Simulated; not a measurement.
# Quasiparticle gap of MoSSe/WS2 (heterobilayer)

Wanted: the gap of MoSSe/WS2 (heterobilayer) with a many-body correction, and the time that it takes.

Calculated with an electronic-structure code; LDA, then G0W0 on it, plane waves, PAW.

**1. Set-up**

The cell holds 6 atoms: 1 Mo, 3 S, 1 Se and 1 W. Cell: a = 3.219 Å, b = 3.219 Å, c = 46.000 Å, α = 90.0°, β = 90.0°, γ = 120.0°. It derives from Mo1S1Se1. Regions: layer 1 (MoSSe), 3 atoms (1 Mo, 1 S and 1 Se); layer 2 (WS2), 3 atoms (1 W and 2 S). Vacuum lies along c.

As a file:

```cif
data_structure
_symmetry_space_group_name_H-M 'P 1'
_symmetry_Int_Tables_number 1
_cell_length_a 3.2188
_cell_length_b 3.2188
_cell_length_c 46.0000
_cell_angle_alpha 90.000
_cell_angle_beta 90.000
_cell_angle_gamma 120.000
_cell_volume 412.73
loop_
_atom_site_label
_atom_site_type_symbol
_atom_site_fract_x
_atom_site_fract_y
_atom_site_fract_z
_atom_site_occupancy
Mo1 Mo 0.33333 0.66667 0.43326 1
S2 S 0.66667 0.33333 0.46848 1
Se3 Se 0.66667 0.33333 0.39804 1
W4 W 0.00000 0.00000 0.56783 1
S5 S 0.33333 0.66667 0.60196 1
S6 S 0.33333 0.66667 0.53370 1
```

The start is a generated structure, not a measured one. Spin-orbit coupling is left out unless a step names it. The Coulomb interaction is cut off across the vacuum.

The logs state that the PAW files were generated under PBE.

**2. Relaxing the structure**

The structure is relaxed first.

This step: DFT, LDA, plane waves, PAW; PAW set soft_1.

input.yaml

```yaml
crystal:
  lattice:
    - [3.21875, 0.0, 0.0]
    - [-1.609375, 2.7875192684, 0.0]
    - [0.0, 0.0, 46.0]
  atoms:
    - { symbol: Mo, position: [0.3333333333, 0.6666666667, 0.4332608696] }
    - { symbol: S, position: [0.6666666667, 0.3333333333, 0.4684782609] }
    - { symbol: Se, position: [0.6666666667, 0.3333333333, 0.3980434783] }
    - { symbol: W, position: [0.0, 0.0, 0.5678260869] }
    - { symbol: S, position: [0.3333333333, 0.6666666667, 0.6019565217] }
    - { symbol: S, position: [0.3333333333, 0.6666666667, 0.5336956521] }
  periodic: [true, true, false]
kpoints:
  mp_grid: { grid: [9, 9, 1] }
hamiltonian:
  xc: lda
  pseudopotentials: { kind: paw, paw: { folder: soft_1 }, xc_functional: pbe }
scf:
  occupations: { method: fermi_dirac, width: 0.02 }
relax:
  f_tol: 0.01
  max_steps: 100
  cell: {}
```

Launch:

```
$ dft run input.yaml --threads 2 --pin off --max-ram 92160MiB --backend cuda --events-out ev --progress --plain --runs-dir out --devices 1 --max-vram 13GiB
```

Numbers of over 12 decimals in the logs are rounded to 6 here.

Log:

```text
GPUs: using 1 of 1 available (devices: 1).
Engine: dft, x86_64-unknown-linux-gnu
Pseudopotentials: kind: paw
Pseudopotential: Mo, paw, valence charge 14, recommended cutoff 420 eV (normal), soft_1/Mo.paw
Pseudopotential: S, paw, valence charge 6, recommended cutoff 420 eV (normal), soft_1/S.paw
Pseudopotential: Se, paw, valence charge 16, recommended cutoff 420 eV (normal), soft_1/Se.paw
Pseudopotential: W, paw, valence charge 14, recommended cutoff 420 eV (normal), soft_1/W.paw
Functional definition: SPW92
  exchange = slater_x
  correlation = pw_c
device memory: the entry about to start is reckoned to put 3.2 GiB on a device that reports 45.4 GiB free (of which the cap on the GPU budget leaves the run 13.0 GiB)
GPU FFT provider: cuFFT
GPU libraries: cuBLAS 13.8.2, cuFFT 12.4.0, cuSOLVER 12.3.4
Crystal: 6 atoms, lattice volume = 412.727 Å³
Basis set: ecut = 420 eV, 8217 PW (Γ)
Bands: 38, of which v1, the nominal top of the filled ones, is band 31 counted from 1 (30 counted from 0)
Symmetry: 6 space group operations
Space group: P3m1 (ITA 156), of the structure as read, at distance tolerance 7.4e-5 Å
k-points: 12 of 81 (time reversal used)
Non-local potential: Mo, projectors of the file, l = 0: 3, l = 1: 2, l = 2: 2, l = 3: 1
Non-local potential: S, projectors of the file, l = 0: 2, l = 1: 2, l = 2: 1
Non-local potential: Se, projectors of the file, l = 0: 2, l = 1: 2, l = 2: 3, l = 3: 1
Non-local potential: W, projectors of the file, l = 0: 3, l = 1: 2, l = 2: 2, l = 3: 1
PAW form: soft (Blöchl's): semilocal exchange-correlation on the pseudo side does not see the compensation charge
PAW frozen core: Mo, regenerated for the run's functional, and the local potential with it (the file was generated under x = pbe(κ = 0.804, μ = 0.219515), c = pbe(β = 0.066725))
PAW frozen core: S, regenerated for the run's functional, and the local potential with it (the file was generated under x = pbe(κ = 0.804, μ = 0.219515), c = pbe(β = 0.066725))
PAW frozen core: Se, regenerated for the run's functional, and the local potential with it (the file was generated under x = pbe(κ = 0.804, μ = 0.219515), c = pbe(β = 0.066725))
PAW frozen core: W, regenerated for the run's functional, and the local potential with it (the file was generated under x = pbe(κ = 0.804, μ = 0.219515), c = pbe(β = 0.066725))
PAW one-centre angular grid: Mo, 590 points (default); XC on 64 Gauss nodes
PAW one-centre angular grid: S, 110 points (default); XC on 64 Gauss nodes
PAW one-centre angular grid: Se, 590 points (default); XC on 64 Gauss nodes
PAW one-centre angular grid: W, 590 points (default); XC on 64 Gauss nodes
Initial wavefunctions: pseudopotential atomic-orbital guess
GPU buffer pool allocated for 184320 grid points (all kernels)
GPU transforms: local potential and band sums: pruned to the plane-wave sphere, on 24×24×320
Functional: x = slater, c = lda
SCF iter   1: F=—  HF=-22972.131530 eV  |F-HF|=—  |Δ(HF+E_count)|=         —  Δρ=3.35e-2  dr2=6.69e0  ethr=3.10e-3  ⟨swp⟩=18.9  Hψ=3487  notcnv=0
preconditioner: auto → Resta (q_TF=auto, 1.989 Å⁻¹)  ε∞=2.6  [insulator: Δε(μ)=0.889 eV  Ē_g=8.551 eV  σ=0.020 eV  W_gap=1.00  n_scr=28 (ndim 8)  ℏωp=11.0 eV  f_vac=0.711  D(μ)=0.00/eV (n_scr^D=0)  ε∞_Penn≈2.6  vacuum switching on, ρ_ref=5.3e-3 e/Å³]
SCF iter   2: F=—  HF=-22971.249569 eV  |F-HF|=—  |Δ(HF+E_count)|=   8.82e-1  Δρ=2.25e-2  dr2=7.66e0  ethr=3.10e-3  ⟨swp⟩=4.9  Hψ=1335  notcnv=0  defer=25
preconditioner: auto → LDOS  [insulator: Δε(μ)=0.231 eV  Ē_g=7.800 eV  σ=0.020 eV  W_gap=0.83  n_scr=28 (ndim 8)  ℏωp=11.0 eV  f_vac=0.711  D(μ)=1.03/eV (n_scr^D=8)  ε∞_Penn≈3.0  β→1.0]
SCF iter   3: F=—  HF=-22970.591031 eV  |F-HF|=—  |Δ(HF+E_count)|=   6.59e-1  Δρ=8.98e-3  dr2=1.19e0  ethr=3.10e-3  ⟨swp⟩=5.4  Hψ=1140  notcnv=0  defer=22
SCF iter   4: F=—  HF=-22970.664976 eV  |F-HF|=—  |Δ(HF+E_count)|=   7.39e-2  Δρ=6.67e-3  dr2=3.22e0  ethr=1.92e-3  ⟨swp⟩=4.2  Hψ=874  notcnv=0  defer=21  recentre
SCF iter   5: F=—  HF=-22970.406148 eV  |F-HF|=—  |Δ(HF+E_count)|=   2.59e-1  Δρ=3.30e-3  dr2=4.34e-2  ethr=1.92e-3  ⟨swp⟩=3.8  Hψ=778  notcnv=0  defer=17
SCF iter   6: F=—  HF=-22970.406520 eV  |F-HF|=—  |Δ(HF+E_count)|=   3.72e-4  Δρ=1.08e-3  dr2=3.12e-2  ethr=7.00e-5  ⟨swp⟩=4.8  Hψ=1125  notcnv=0  defer=20
SCF iter   7: F=—  HF=-22970.405719 eV  |F-HF|=—  |Δ(HF+E_count)|=   8.01e-4  Δρ=7.80e-4  dr2=2.67e-2  ethr=5.04e-5  ⟨swp⟩=4.2  Hψ=808  notcnv=0  defer=20
SCF iter   8: F=—  HF=-22970.403329 eV  |F-HF|=—  |Δ(HF+E_count)|=   2.39e-3  Δρ=3.17e-4  dr2=1.55e-3  ethr=4.30e-5  ⟨swp⟩=3.2  Hψ=704  notcnv=0  defer=20
SCF iter   9: F=—  HF=-22970.403192 eV  |F-HF|=—  |Δ(HF+E_count)|=   1.36e-4  Δρ=2.09e-4  dr2=3.33e-4  ethr=2.50e-6  ⟨swp⟩=3.2  Hψ=810  notcnv=0  defer=20
SCF iter  10: F=—  HF=-22970.403058 eV  |F-HF|=—  |Δ(HF+E_count)|=   1.34e-4  Δρ=1.14e-4  dr2=7.93e-5  ethr=5.37e-7  ⟨swp⟩=3.1  Hψ=790  notcnv=0  defer=20
SCF iter  11: F=—  HF=-22970.403282 eV  |F-HF|=—  |Δ(HF+E_count)|=   2.25e-4  Δρ=4.16e-5  dr2=8.30e-6  ethr=1.28e-7  ⟨swp⟩=3.6  Hψ=955  notcnv=0  defer=20
SCF iter  12: F=—  HF=-22970.403285 eV  |F-HF|=—  |Δ(HF+E_count)|=   2.02e-6  Δρ=1.70e-5  dr2=1.95e-6  ethr=1.34e-8  ⟨swp⟩=3.2  Hψ=822  notcnv=0  defer=20
SCF iter  13: F=—  HF=-22970.403285 eV  |F-HF|=—  |Δ(HF+E_count)|=   5.43e-7  Δρ=8.15e-6  dr2=1.30e-6  ethr=3.15e-9  ⟨swp⟩=3.0  Hψ=759  notcnv=0  defer=20
SCF iter  14: F=—  HF=-22970.403285 eV  |F-HF|=—  |Δ(HF+E_count)|=   4.64e-8  Δρ=6.06e-6  dr2=4.25e-7  ethr=2.10e-9  ⟨swp⟩=2.8  Hψ=654  notcnv=0  defer=20
SCF iter  15: F=-22970.403285 eV  HF=-22970.403285 eV  |F-HF|=4.54e-8  |Δ(HF+E_count)|=  9.24e-10  Δρ=2.79e-6  dr2=7.22e-8  ethr=1.61e-10  ⟨swp⟩=5.9  Hψ=2388  notcnv=0
SCF 1 converged in 15 iterations: F = -22970.403285 eV  dr2 = 7.22e-8
  greatest PAW one-centre occupation: 1.000 electrons in one spin orbital (limit 2), on the Se atom at site 2 (counted from 0), in its partial waves of l = 2
relax step   1: F+E_penalty+E_count = -22970.40328504 eV  Δ(F+E_penalty+E_count) = +0.000e0 eV  max|allowed force component| = 2.353e0 eV/Å  Δτ_max = 0.0000 Å  P = -8.894 N/m  Ω = 412.727 Å³  fix = [c, alpha, beta]  reactions: c -0.000 N/m  (15 SCF iters, dr2 threshold 1.00e-7 eV, accepted)
[...]
relax step   2: F+E_penalty+E_count = -22970.59393592 eV  Δ(F+E_penalty+E_count) = -1.907e-1 eV  max|allowed force component| = 9.092e-1 eV/Å  Δτ_max = 0.1937 Å  P = +4.232 N/m  Ω = 388.409 Å³  energy of the carried Pulay correction = +1.763e-3 eV  fix = [c, alpha, beta]  reactions: c +0.000 N/m  (10 SCF iters, dr2 threshold 6.00e-7 eV, accepted)
[...]
relax step   3: F+E_penalty+E_count = -22970.63047142 eV  Δ(F+E_penalty+E_count) = -3.654e-2 eV  max|allowed force component| = 7.850e-2 eV/Å  Δτ_max = 0.0887 Å  P = -0.680 N/m  Ω = 398.292 Å³  energy of the carried Pulay correction = +1.034e-3 eV  fix = [c, alpha, beta]  reactions: c -0.000 N/m  (10 SCF iters, dr2 threshold 6.00e-7 eV, accepted)
[...]
relax step   4: F+E_penalty+E_count = -22970.63230620 eV  Δ(F+E_penalty+E_count) = -1.835e-3 eV  max|allowed force component| = 6.703e-2 eV/Å  Δτ_max = 0.0522 Å  P = -0.239 N/m  Ω = 396.916 Å³  energy of the carried Pulay correction = +1.134e-3 eV  fix = [c, alpha, beta]  reactions: c -0.000 N/m  (10 SCF iters, dr2 threshold 3.85e-7 eV, accepted)
[...]
relax step   5: F+E_penalty+E_count = -22970.63269412 eV  Δ(F+E_penalty+E_count) = -3.879e-4 eV  max|allowed force component| = 2.098e-2 eV/Å  Δτ_max = 0.0138 Å  P = +0.054 N/m  Ω = 396.538 Å³  energy of the carried Pulay correction = +1.162e-3 eV  fix = [c, alpha, beta]  reactions: c +0.000 N/m  (8 SCF iters, dr2 threshold 2.81e-7 eV, accepted)
[...]
relax step   6: F+E_penalty+E_count = -22970.63272387 eV  Δ(F+E_penalty+E_count) = -2.975e-5 eV  max|allowed force component| = 3.436e-3 eV/Å  Δτ_max = 0.0049 Å  P = +0.010 N/m  Ω = 396.542 Å³  energy of the carried Pulay correction = +1.161e-3 eV  fix = [c, alpha, beta]  reactions: c +0.000 N/m  (8 SCF iters, dr2 threshold 2.75e-8 eV, accepted)
[...]
relax step   7: F+E_penalty+E_count = -22970.63163210 eV  Δ(F+E_penalty+E_count) = +1.092e-3 eV  max|allowed force component| = 3.463e-3 eV/Å  Δτ_max = 0.0000 Å  P = +0.005 N/m  Ω = 396.542 Å³  fix = [c, alpha, beta]  reactions: c +0.000 N/m  stress off target by 4.52e-3 N/m on what of the cell is left free  SCF on the basis re-selected at this cell (its energy is not comparable with the rows above)  (8 SCF iters)
basis re-selected at this cell: Δ(F+E_penalty+E_count) = +1.092e-3 eV, ΔP = -0.005 N/m vs the last step (what re-selecting the basis moved, of the pressure what is left beyond the Pulay correction that the steps carried, after the strain that the cell walked since its last selection, with what the two solves' SCF thresholds leave and, on support functions, any second-order correction that the steps lacked; it is no m [...]
SCF converged after 8 iterations
Free energy (F): -22970.631632 eV
Harris-Foulkes:  -22970.631632 eV  (|F-HF|=5.09e-11)
Internal energy: -22970.631632 eV  (E = F + TS)
E sigma→0 (E₀):  -22970.631632 eV
Fermi energy:    -4.623916 eV
--- Per-component energies (eV) ---
  E_band       = -1726.638202
  E_kinetic    = 1281.253823
  E_local      = -311608.803846  (includes V_loc(G=0)·N_el)
  E_nonlocal   = -109.343800
  E_hartree    = 155030.068135
  E_xc         = -793.557930
  E_vxc        = -794.325393  (∫ρ·V_xc dr)
  E_paw        = -15200.969559  (= ΣΔE_a)
  E_vpaw       = -555.554769  (= ΣTr[D̂ρ^β])
  E_aug_tail   = -0.000171  (compensation charges beyond the density's cutoff)
  E_ewald      = 148427.288698
  E_core_change = 3.433018  (= ΣΔE_core)
  E_smearing   = -0.000000  (= −TS)
  E_closure    = 0.000000  (closes the sum)
  Σ components = -22970.631632   (vs F -22970.631632, Δ=0.00e0)
--- Forces (eV/Å), atoms counted from 1 ---
  atom   1  Mo     0.00000000     0.00000000     0.00355574
  atom   2  S      0.00000000    -0.00000000    -0.00065598
  atom   3  Se     0.00000000    -0.00000000    -0.00305710
  atom   4  W      0.00000000     0.00000000     0.00026570
  atom   5  S      0.00000000    -0.00000000     0.00133667
  atom   6  S      0.00000000     0.00000000    -0.00088760
  max |Σ_I F_I| component: 5.57e-4 eV/Å
--- 2D stress c σ (N/m, compression-positive) ---
        0.004516       0.000000      -0.000000
       -0.000000       0.004516       0.000000
       -0.000000       0.000000       0.000000
  P = ½ c Tr σ = 0.0045 N/m
--- Band table (eV; the first three rows and the last of 12) ---
  k-point 0: bands = [... 27 lower, -6.9649, -6.9649, -6.1170, -5.0728, -2.8373, -2.8373, -2.6203, -2.6203, ... 3 higher]
  k-point 1: bands = [... 27 lower, -7.0063, -6.8613, -6.1217, -5.3795, -3.1881, -3.0326, -2.8128, -2.7959, ... 3 higher]
  k-point 2: bands = [... 27 lower, -7.2958, -7.0092, -6.4790, -6.2098, -3.9099, -3.2519, -3.2480, -2.8950, ... 3 higher]
  k-point 11: bands = [... 27 lower, -8.1276, -7.8546, -5.8766, -5.5952, -4.0174, -3.7531, -3.1435, -2.5396, ... 3 higher]
--- Relaxed structure (6 steps of the walk, 6 accepted, 1 SCFs on fresh bases) ---
  F+E_penalty+E_count = -22970.63163210 eV   max|allowed force component| = 3.463e-3 eV/Å   (the final SCF, on the basis selected at the relaxed cell)
  cell:  # Å, volume = 396.5418 Å³
    - [3.155007, 0, 0]
    - [-1.577503, 2.732316, 0]
    - [0, 0, 46.0]
  atoms:
    - { symbol: Mo, position: [0.333333, 0.666667, 0.436189] }
    - { symbol: S, position: [0.666667, 0.333333, 0.469453] }
    - { symbol: Se, position: [0.666667, 0.333333, 0.399245] }
    - { symbol: W, position: [-1.9021724159598778e-17, -2.0567715524022355e-17, 0.566130] }
    - { symbol: S, position: [0.333333, 0.666667, 0.599826] }
    - { symbol: S, position: [0.333333, 0.666667, 0.532419] }
```

Elapsed: 29 s, on 1 × NVIDIA H100 80GB HBM3 (shared by 6 runs) with 2 threads of AMD EPYC 7R13 (Zen 3), shared host; peak memory 1.1 GiB; 46 s of CPU time.

Step by step:

| step | energy less that of the first step (eV) | largest force component (eV/Å) | volume (Å³) |
| --- | --- | --- | --- |
| 1 | 0.0000 | 2.3531 | 412.73 |
| 2 | -0.1907 | 0.9092 | 388.41 |
| 3 | -0.2272 | 0.0785 | 398.29 |
| 4 | -0.2290 | 0.0670 | 396.92 |
| 5 | -0.2294 | 0.0210 | 396.54 |
| 6 | -0.2294 | 0.0034 | 396.54 |
| 7* | -0.2283 | 0.0035 | 396.54 |

Relaxation steps marked * repeat the geometry before them on a plane-wave basis chosen anew for their cell, so energy and pressure can jump there.

The run keeps the 6 symmetry operations that it works with, so distortions that break them were not tested.

```csv
cell as run,before,after,change
a (Å),3.219,3.155,-2.0 %
b (Å),3.219,3.155,-2.0 %
```

The atoms that moved most (Å, along periodic axes as changes of fractional coordinates times the final cell, across vacuum about the mean position):

```
atom     dx     dy      dz  length
 Mo1  0.000  0.000   0.135   0.135
  S5  0.000  0.000  -0.098   0.098
  W4  0.000  0.000  -0.078   0.078
  S6  0.000  0.000  -0.059   0.059
 Se3  0.000  0.000   0.055   0.055
  S2  0.000  0.000   0.045   0.045
```

The relaxed structure:

```cif
data_structure
_symmetry_space_group_name_H-M 'P 1'
_symmetry_Int_Tables_number 1
_cell_length_a 3.1550
_cell_length_b 3.1550
_cell_length_c 46.0000
_cell_angle_alpha 90.000
_cell_angle_beta 90.000
_cell_angle_gamma 120.000
_cell_volume 396.54
loop_
_atom_site_label
_atom_site_type_symbol
_atom_site_fract_x
_atom_site_fract_y
_atom_site_fract_z
_atom_site_occupancy
Mo1 Mo 0.33333 0.66667 0.43619 1
S2 S 0.66667 0.33333 0.46945 1
Se3 Se 0.66667 0.33333 0.39924 1
W4 W 0.00000 0.00000 0.56613 1
S5 S 0.33333 0.66667 0.59983 1
S6 S 0.33333 0.66667 0.53242 1
```

The program's warnings for this run: band table not solved further.

(Continued in part 2 of 3.)

[Paths, hosts, dates, memory and timing lines, banners, echoed tables and standing remarks are left out of the program output.]

[Logs are printed without paths, hosts, clocks, repeated set-up lines and the standing remarks that a program may print on its own settings, such as how far it seeks lower states.]

[Runs of the session that timed out or met a known fault of the program may be left out.]

[Cells called generated may have been cut or substituted from an entry of the Crystallography Open Database or the Materials Project.]

[Hosts, paths, dates, database ids (printed as entryN), source tags and the programs' standing remarks are cut or masked in the printed files.]
